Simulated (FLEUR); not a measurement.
# Magnetic state of B20 FeGe a1p06 from several starts

Aim: find out whether B20 FeGe a1p06 carries moments, and which collinear order costs least.

Main program and level: FLEUR MaX-R8.1; PBE; all-electron FLAPW, Dirac cores, scalar-relativistic bands.

## (1) Set-up

Symmetry: P2_13, No. 198, cubic system. Conventional cell: a = 4.982 Å, b = 4.982 Å, c = 4.982 Å, α = 90.00°, β = 90.00°, γ = 90.00°. Nearest to Fe lie 7 Ge at 2.53 to 2.80 Å. Nearest to Ge lie 7 Fe at 2.53 to 2.80 Å. measured B20 cell, lattice constant scaled by 1.06, positions kept. Farther neighbours are not listed.

Structure file:

```xyz
8
Lattice="4.9820 0.0000 0.0000 0.0000 4.9820 0.0000 0.0000 0.0000 4.9820" Properties=species:S:1:pos:R:3 pbc="T T T"
Fe    0.6726    0.6726    0.6726
Fe    1.8184    4.3094    3.1636
Fe    4.3094    3.1636    1.8184
Fe    3.1636    1.8184    4.3094
Ge    4.1948    4.1948    4.1948
Ge    3.2782    0.7872    1.7038
Ge    0.7872    1.7038    3.2782
Ge    1.7038    3.2782    0.7872
```

The cell is a made-up one and need not be a known phase.

## (2) Start 1: ferro ++++

The parallel start is the test of whether parallel moments hold.

inpgen writes inp.xml from crystal.txt; cutoffs, mixing, functional, smearing and local orbitals are then set in the file. The k list default-1 (kpts.xml, not shown) is a Γ-centred 10×10×10 mesh; where the ranks do not divide the number of points, some are split in two of half the weight.

File inp.xml:

```
<?xml version="1.0" encoding="UTF-8" standalone="no"?>
<fleurInput fleurInputVersion="0.39">
   <comment>
      FeGe
   </comment>
   <calculationSetup>
      <cutoffs Kmax="3.6" Gmax="10.8" GmaxXC="10.8" numbands="0"/>
      <scfLoop itmax="90" minDistance="0.00002" maxIterBroyd="15" imix="Anderson" alpha="0.05" precondParam="0.0" spinf="2.0" sdNocoIR="T"/>
      <coreElectrons ctail="T" frcor="F" kcrel="0" coretail_lmax="0"/>
      <xcFunctional name="pbe" relativisticCorrections="F"/>
      <magnetism jspins="2"/>
      <soc l_soc="F" theta="0.0" phi="0.0" spav="F"/>
      <expertModes spex="0" secvar="F"/>
      <geometryOptimization l_f="F" forcealpha="1.0" forcemix="BFGS" epsdisp="0.00001" epsforce="0.00001"/>
      <ldaU l_linMix="F" mixParam="0.05" spinf="1.0"/>
   </calculationSetup>
   <cell>
      <bzIntegration valenceElectrons="120.0" mode="hist" fermiSmearingEnergy="0.00183747">
         <kPointListSelection listName="default-1"/>
         <xi:include xmlns:xi="http://www.w3.org/2001/XInclude" href="kpts.xml"> </xi:include>
      </bzIntegration>
      <xi:include xmlns:xi="http://www.w3.org/2001/XInclude" href="sym.xml"> </xi:include>
      <bulkLattice scale="1.0">
         <bravaisMatrix>
            <row-1>    9.4146155527571995     0.0000000000000000     0.0000000000000000</row-1>
            <row-2>    0.0000000000000000     9.4146155527571995     0.0000000000000000</row-2>
            <row-3>    0.0000000000000000     0.0000000000000000     9.4146155527571995</row-3>
         </bravaisMatrix>
      </bulkLattice>
   </cell>
   <atomSpecies>
      <species name="Iron (Fe) 1.500" element="Fe" atomicNumber="26">
         <mtSphere radius="2.33" gridPoints="771" logIncrement="0.016"/>
         <atomicCutoffs lmax="8" lnonsphr="6"/>
         <electronConfig flipSpins="F">
            <coreConfig>(1s1/2) (2s1/2) (2p1/2) (2p3/2)</coreConfig>
            <valenceConfig>(3s1/2) (3p1/2) (3p3/2) (4s1/2) (3d3/2) (3d5/2)</valenceConfig>
            <stateOccupation state="(3d3/2)" spinUp="1.2" spinDown="1.2"/>
            <stateOccupation state="(3d5/2)" spinUp="2.55" spinDown="1.05"/>
         </electronConfig>
         <energyParameters s="4" p="4" d="3" f="4"/>
         <lo type="SCLO" l="0" n="3" eDeriv="0"/>
         <lo type="SCLO" l="1" n="3" eDeriv="0"/>
      </species>
      <species name="Germanium (Ge)" element="Ge" atomicNumber="32">
         <mtSphere radius="2.33" gridPoints="771" logIncrement="0.016"/>
         <atomicCutoffs lmax="8" lnonsphr="6"/>
         <electronConfig flipSpins="F">
            <coreConfig>(1s1/2) (2s1/2) (2p1/2) (2p3/2) (3s1/2) (3p1/2) (3p3/2)</coreConfig>
            <valenceConfig>(4s1/2) (3d3/2) (3d5/2) (4p1/2) (4p3/2)</valenceConfig>
            <stateOccupation state="(4p1/2)" spinUp="0.333333" spinDown="0.333333"/>
            <stateOccupation state="(4p3/2)" spinUp="0.666667" spinDown="0.666667"/>
         </electronConfig>
         <energyParameters s="4" p="4" d="3" f="4"/>
      </species>
   </atomSpecies>
   <atomGroups>
      <atomGroup species="Iron (Fe) 1.500">
         <relPos label="                   1">.1350000000 .1350000000 .1350000000</relPos>
         <relPos label="                   2">.3650000000 -.1350000000 -.3650000000</relPos>
         <relPos label="                   3">-.1350000000 -.3650000000 .3650000000</relPos>
         <relPos label="                   4">-.3650000000 .3650000000 -.1350000000</relPos>
         <force calculate="T" relaxXYZ="TTT"/>
      </atomGroup>
      <atomGroup species="Germanium (Ge)">
         <relPos label="                   5">-.1580000000 -.1580000000 -.1580000000</relPos>
         <relPos label="                   6">-.3420000000 .1580000000 .3420000000</relPos>
         <relPos label="                   7">.1580000000 .3420000000 -.3420000000</relPos>
         <relPos label="                   8">.3420000000 -.3420000000 .1580000000</relPos>
         <force calculate="T" relaxXYZ="TTT"/>
      </atomGroup>
   </atomGroups>
   <output dos="F" band="F" slice="F">
      <bandDOS minEnergy="-.5*Htr" maxEnergy="0.5*Htr" sigma="0.015" storeEVData="T"/>
      <plotting iplot="0" polar="F">
         <plot TwoD="T" vec1="  1.0  0.0  0.0" vec2="  0.0  1.0  0.0" vec3="  0.0  0.0  1.0" zero="  0.0  0.0  0.0" file="plot"/>
      </plotting>
      <moessbauerParams electricFieldGradient="F" isomerShift="F" coreHyperfine="F" valenceHyperfine="F"/>
   </output>
</fleurInput>
```

File crystal.txt:

```
FeGe
&input film=F cartesian=F /
4.98200000000  0.00000000000  0.00000000000
0.00000000000  4.98200000000  0.00000000000
0.00000000000  0.00000000000  4.98200000000
1.8897261246
1.0 1.0 1.0

8
26 0.13500000000  0.13500000000  0.13500000000 : 1.500
26 0.36500000000  0.86500000000  0.63500000000 : 1.500
26 0.86500000000  0.63500000000  0.36500000000 : 1.500
26 0.63500000000  0.36500000000  0.86500000000 : 1.500
32 0.84200000000  0.84200000000  0.84200000000
32 0.65800000000  0.15800000000  0.34200000000
32 0.15800000000  0.34200000000  0.65800000000
32 0.34200000000  0.65800000000  0.15800000000

&kpt div1=10 div2=10 div3=10 gamma=T /
```

The run is started by

```bash
> OMP_NUM_THREADS=1 inpgen -f crystal.txt > inpgen.log  # inp.xml is then edited as shown
> OMP_NUM_THREADS=1 mpirun -n 4 fleur_MPI > fleur.log
```

The log of the run:

```text
Welcome to FLEUR        (www.flapw.de)
      MaX-Release 8.1          (www.max-centre.eu)

 ========== k-point set info ==========
 Selected k-point list: default-1
 k-point list type: mesh
 10 x 10 x 10
 Number of k points: 76

 ------------Calculation Setup---------------------------
 Number of MPI-tasks      :            4
 Number of PE/node        :            4
 Number of OMP-threads    :            1
 k-points in parallel     :            4
 pe's per k-point         :            1
 No of k-point loops      :           19
 Eigenvalue solver        :       lapack
 Number of basis functions:          739
 Approximate size of matrices (H+S) per k-point:         0.016 GB
 --------------------------------------------------------
 Iteration:     1   Distance:      17.87311515 me/bohr^3
 Iteration:     2   Distance:      10.31425979 me/bohr^3
 Iteration:     3   Distance:       5.42710246 me/bohr^3
 Iteration:     4   Distance:       5.30924059 me/bohr^3
 Iteration:     5   Distance:       5.35511537 me/bohr^3
 Iteration:     6   Distance:       4.46675461 me/bohr^3
 Iteration:     7   Distance:       3.09117835 me/bohr^3
 Iteration:     8   Distance:       2.02930543 me/bohr^3
 Iteration:     9   Distance:       2.10671020 me/bohr^3
 Iteration:    10   Distance:       0.46323753 me/bohr^3
 Iteration:    11   Distance:       1.55877952 me/bohr^3
 Iteration:    12   Distance:       1.39324365 me/bohr^3
 Iteration:    13   Distance:       0.39998551 me/bohr^3
 Iteration:    14   Distance:       0.27277265 me/bohr^3
 Iteration:    15   Distance:       0.07504372 me/bohr^3
 Iteration:    16   Distance:       0.06120913 me/bohr^3
 Iteration:    17   Distance:       0.04137610 me/bohr^3
 Iteration:    18   Distance:       0.01134316 me/bohr^3
 Iteration:    19   Distance:       0.00692335 me/bohr^3
 Iteration:    20   Distance:       0.00452148 me/bohr^3
 Iteration:    21   Distance:       0.00275759 me/bohr^3
 Iteration:    22   Distance:       0.00108743 me/bohr^3
 Iteration:    23   Distance:       0.00090871 me/bohr^3
 Iteration:    24   Distance:       0.00037158 me/bohr^3
 Iteration:    25   Distance:       0.00009953 me/bohr^3
 Iteration:    26   Distance:       0.00004502 me/bohr^3
 Iteration:    27   Distance:       0.00003177 me/bohr^3
 Iteration:    28   Distance:       0.00001705 me/bohr^3

 ********************************************************************
 Run finished successfully
 Stop message:
   all done
 ********************************************************************

--- out.xml (last complete iteration) ---
<iteration numberForCurrentRun="   28" overallNumber="   28">
         <energyParameters units="Htr">
            <atomicEP atomType="1" spin="1" branch="4s" branchLowest="-2.92" branchHighest="1.74" value="0.1735715502"/>
            <atomicEP atomType="1" spin="1" branch="4p" branchLowest="-1.67" branchHighest="2.30" value="0.3084657735"/>
            <atomicEP atomType="1" spin="1" branch="3d" branchLowest="-9.99" branchHighest="0.35" value="0.2267752024"/>
            <atomicEP atomType="1" spin="1" branch="4f" branchLowest="-9.99" branchHighest="3.38" value="0.6229568422"/>
            <loAtomicEP atomType="1" spin="1" branch="3s" branchLowest="-29.57" branchHighest="-2.92" value="-2.9300180704"/>
            <loAtomicEP atomType="1" spin="1" branch="3p" branchLowest="-25.10" branchHighest="-1.67" value="-1.6833921191"/>
            <atomicEP atomType="2" spin="1" branch="4s" branchLowest="-5.72" branchHighest="0.79" value="-0.0224330424"/>
            <atomicEP atomType="2" spin="1" branch="4p" branchLowest="-3.77" branchHighest="1.43" value="0.2110541332"/>
            <atomicEP atomType="2" spin="1" branch="3d" branchLowest="-9.99" branchHighest="-0.58" value="-0.5939187599"/>
            <atomicEP atomType="2" spin="1" branch="4f" branchLowest="-9.99" branchHighest="3.30" value="0.5837385835"/>
            <atomicEP atomType="1" spin="2" branch="4s" branchLowest="-2.83" branchHighest="1.80" value="0.1874345322"/>
            <atomicEP atomType="1" spin="2" branch="4p" branchLowest="-1.57" branchHighest="2.37" value="0.3175001231"/>
            <atomicEP atomType="1" spin="2" branch="3d" branchLowest="-9.99" branchHighest="0.44" value="0.2967825359"/>
            <atomicEP atomType="1" spin="2" branch="4f" branchLowest="-9.99" branchHighest="3.44" value="0.6282593802"/>
            <loAtomicEP atomType="1" spin="2" branch="3s" branchLowest="-29.53" branchHighest="-2.83" value="-2.8379400795"/>
            <loAtomicEP atomType="1" spin="2" branch="3p" branchLowest="-25.07" branchHighest="-1.57" value="-1.5934593679"/>
            <atomicEP atomType="2" spin="2" branch="4s" branchLowest="-5.72" branchHighest="0.79" value="-0.0313118926"/>
            <atomicEP atomType="2" spin="2" branch="4p" branchLowest="-3.77" branchHighest="1.43" value="0.1998942559"/>
            <atomicEP atomType="2" spin="2" branch="3d" branchLowest="-9.99" branchHighest="-0.58" value="-0.5945455964"/>
            <atomicEP atomType="2" spin="2" branch="4f" branchLowest="-9.99" branchHighest="3.29" value="0.5712145269"/>
         </energyParameters>
         <bandgap value="0.0000000000" units="eV"/>
         <sumValenceSingleParticleEnergies value="-77.6633995849" units="Htr"/>
         <FermiEnergy value="0.3124316746" units="Htr"/>
         <valenceDensity>
            <mtCharges spin="1">
               <mtCharge atomType="1" total="8.5030739" s="1.1462530" p="3.1388068" d="4.2107165" f="0.0061845"/>
               <mtCharge atomType="2" total="6.1113205" s="0.5931634" p="0.5069188" d="5.0007105" f="0.0083135"/>
            </mtCharges>
            <mtCharges spin="2">
               <mtCharge atomType="1" total="6.2814792" s="1.1389858" p="3.1449094" d="1.9895032" f="0.0069323"/>
               <mtCharge atomType="2" total="6.2104778" s="0.5811542" p="0.6173053" d="5.0026944" f="0.0078501"/>
            </mtCharges>
            <spinDependentCharge spin="1" total="64.0201820" interstitial="5.5626045" mtSpheres="58.4575775"/>
            <spinDependentCharge spin="2" total="55.9798180" interstitial="6.0119899" mtSpheres="49.9678281"/>
            <totalCharge value="120.0000000000"/>
         </valenceDensity>
         <coreStates atomType="     1" atomicNumber=" 26" spin="1" kinEnergy="    574.6830823047" eigValSum="   -361.4786443899" lostElectrons=" 0.000000">
            <state n="1" l="0" j="0.5" energy="-256.5897683861" weight="1.0000000000"/>
            <state n="2" l="0" j="0.5" energy="-29.5665018513" weight="1.0000000000"/>
            <state n="2" l="1" j="0.5" energy="-25.4130048145" weight="1.0000000000"/>
            <state n="2" l="1" j="1.5" energy="-24.9546846690" weight="2.0000000000"/>
         </coreStates>
         <coreStates atomType="     1" atomicNumber=" 26" spin="2" kinEnergy="    575.0984612065" eigValSum="   -361.3463535249" lostElectrons=" 0.000000">
            <state n="1" l="0" j="0.5" energy="-256.5900145005" weight="1.0000000000"/>
            <state n="2" l="0" j="0.5" energy="-29.5259715775" weight="1.0000000000"/>
            <state n="2" l="1" j="0.5" energy="-25.3829289781" weight="1.0000000000"/>
            <state n="2" l="1" j="1.5" energy="-24.9237192344" weight="2.0000000000"/>
         </coreStates>
         <coreStates atomType="     2" atomicNumber=" 32" spin="1" kinEnergy="    993.1665837067" eigValSum="   -599.8867860715" lostElectrons=" 0.000244">
            <state n="1" l="0" j="0.5" energy="-402.2227187205" weight="1.0000000000"/>
            <state n="2" l="0" j="0.5" energy="-49.9198965668" weight="1.0000000000"/>
            <state n="2" l="1" j="0.5" energy="-44.3493484152" weight="1.0000000000"/>
            <state n="2" l="1" j="1.5" energy="-43.1780442507" weight="2.0000000000"/>
            <state n="3" l="0" j="0.5" energy="-5.7155759457" weight="1.0000000000"/>
            <state n="3" l="1" j="0.5" energy="-3.8791928124" weight="1.0000000000"/>
            <state n="3" l="1" j="1.5" energy="-3.7219825548" weight="2.0000000000"/>
         </coreStates>
         <coreStates atomType="     2" atomicNumber=" 32" spin="2" kinEnergy="    993.1665674395" eigValSum="   -599.8889001816" lostElectrons=" 0.000246">
            <state n="1" l="0" j="0.5" energy="-402.2229459809" weight="1.0000000000"/>
            <state n="2" l="0" j="0.5" energy="-49.9199688075" weight="1.0000000000"/>
            <state n="2" l="1" j="0.5" energy="-44.3495555297" weight="1.0000000000"/>
            <state n="2" l="1" j="1.5" energy="-43.1782436713" weight="2.0000000000"/>
            <state n="3" l="0" j="0.5" energy="-5.7158469563" weight="1.0000000000"/>
            <state n="3" l="1" j="0.5" energy="-3.8795041358" weight="1.0000000000"/>
            <state n="3" l="1" j="1.5" energy="-3.7222957144" weight="2.0000000000"/>
         </coreStates>
         <allElectronCharges>
            <spinDependentCharge spin="1" total="120.0201820" interstitial="5.5635625" mtSpheres="114.4566195"/>
            <spinDependentCharge spin="2" total="111.9798180" interstitial="6.0129561" mtSpheres="105.9668619"/>
            <totalCharge value="231.9999999551"/>
         </allElectronCharges>
         <magneticMomentsInMTSpheres units="muBohr">
            <globalMagMoment atomType="1" vec="0.00000   0.00000   2.22159"/>
            <localMagMoment atomType="1" vec="0.00000   0.00000   2.22159"/>
            <globalMagMoment atomType="2" vec="0.00000   0.00000  -0.09916"/>
            <localMagMoment atomType="2" vec="0.00000   0.00000  -0.09916"/>
         </magneticMomentsInMTSpheres>
         <moessbauerParams unitsHFF="kG" unitsIS="e/bohr^3" unitsEFG="Htr/bohr^2">
         </moessbauerParams>
         <totalEnergy value="   -13487.5211323490" units="Htr">
            <sumOfEigenvalues value="    -7768.0661362563">
               <coreElectrons value="-7690.4027366715"/>
               <valenceElectrons value="-77.6633995849"/>
            </sumOfEigenvalues>
            <densityCoulombPotentialIntegral value="-20796.2661765556"/>
            <densityEffectivePotentialIntegral value="-21501.5704160149"/>
            <chargeDenXCDenIntegral value="-542.7054996650"/>
            <FockExchangeEnergyValence value="0.0000000000"/>
            <FockExchangeEnergyCore value="0.0000000000"/>
            <atomTypeDependentContributions atomType="1">
               <electronNucleiInteractionDifferentMTs value="6077.6656038229"/>
               <MadelungTerm value="-41.6755966885"/>
            </atomTypeDependentContributions>
            <atomTypeDependentContributions atomType="2">
               <electronNucleiInteractionDifferentMTs value="10099.2454963770"/>
               <MadelungTerm value="-61.6001272765"/>
            </atomTypeDependentContributions>
            <tkbTimesEntropy value="0.0023503400"/>
            <freeEnergy value="-13487.5234826889"/>
            <extrapolationTo0K value="-13487.5223075190"/>
         </totalEnergy>
         <densityConvergence units="me/bohr^3">
            <chargeDensity spin="1" distance="0.0000058458"/>
            <chargeDensity spin="2" distance="0.0000131475"/>
            <overallChargeDensity distance="0.0000170533"/>
            <spinDensity distance="0.0000111014"/>
         </densityConvergence>
      </iteration>
```

The job ended after 10 min (4 MPI ranks of Intel Xeon Platinum 8488C (Sapphire Rapids), shared host; peak memory 0.51 GiB; 41 min of CPU time).

Spin moment in the muffin-tin sphere by atom:

```csv
atom,spin moment in the muffin-tin sphere (μB)
Fe1,2.22
Fe2,2.22
Fe3,2.22
Fe4,2.22
Ge5,-0.10
Ge6,-0.10
Ge7,-0.10
Ge8,-0.10
```

Numbers from this step:

```
free energy                                                       : -367014.2110 eV
program's band gap on this mesh (in a metal only a level spacing) : 0 eV
magnetization                                                     : 8.040 μB
final state                                                       : ferromagnetic, with opposed induced moments
```

After 28 cycles the largest moment stands at 2.22 μB.

(Continued in part 2 of 2.)

[Logs and program files are shortened in this print: banners, set-up blocks, solver, clock and traceback lines can be left out without a mark of their own.]

[Logs are printed without paths, hosts, clocks, repeated set-up lines and the standing remarks that a program may print on its own settings, such as how far it seeks lower states.]

[Hosts, paths, dates, database ids (printed as entryN), source tags and the programs' standing remarks are cut or masked in the printed files.]

[Where a cell is said to come from a database of computed structures, the database is the Materials Project.]
